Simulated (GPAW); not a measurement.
# Polarising 1T-PbSeTe monolayer with a field along the normal

The dipole of the cell at several fields, atoms fixed. What does the strongest field give, and what length does the slope stand for?

Set-up. GPAW 26.7.0, plane waves (400 eV), PAW setups, PBE, 9×9 mesh, a dipole layer in the vacuum; geometry relaxed without an applied field with GPAW. The cell's area is 14.09 Å², and e/ε0 = 180.95 V Å.

What came out, but for one run:

| field (V/Å) | dipole (e Å) |
| --- | --- |
| −0.2 | −0.1216 |
| −0.1 | −0.0742 |
| −0.05 | −0.0505 |
| 0.05 | −0.0030 |
| 0.1 | 0.0207 |
| 0.2 | 0.0682 |
| 0.3 | ? |

**Question.** What is the dipole at 0.3 V/Å?

A: A line through the 6 points has the slope α = 0.475 e Å per V/Å and the intercept p₀ = −0.0267 e Å (r.m.s. residual 2.7e−05). At 0.3 V/Å it gives p = −0.0267 + 0.475 × 0.3 = 0.1156 e Å; the run gives 0.1158 e Å, so the response stays linear to 0.1 % of the induced part. Dividing by ε0 and the area: α/(ε0 A) = 0.475 × 180.95 / 14.09 = 6.09 Å, against 3.71 Å between the outer nuclei.

Caveats: This is the electronic response alone; ions that move would add to it in polar layers. No run was spin-polarised, so magnetic states weren't tested. Spin-orbit coupling is left out, which matters for the heavier atoms here. Layers with unlike faces were relaxed with their cell in a fully periodic cell without the dipole layer, so their atoms felt a small spurious field.

Measured cost of this study's runs, whether or not they are used above (GPAW, PBE, TePbSe, 3 atoms, k-mesh 9×9), all on 1 thread of Arm Neoverse V1, shared host:

| run | cutoff | runs | wall time |
| --- | --- | --- | --- |
| relaxation | 600 eV | 1 | 14 min |
| whole script | 400 eV | 8 | 31 s to 1.8 min each |
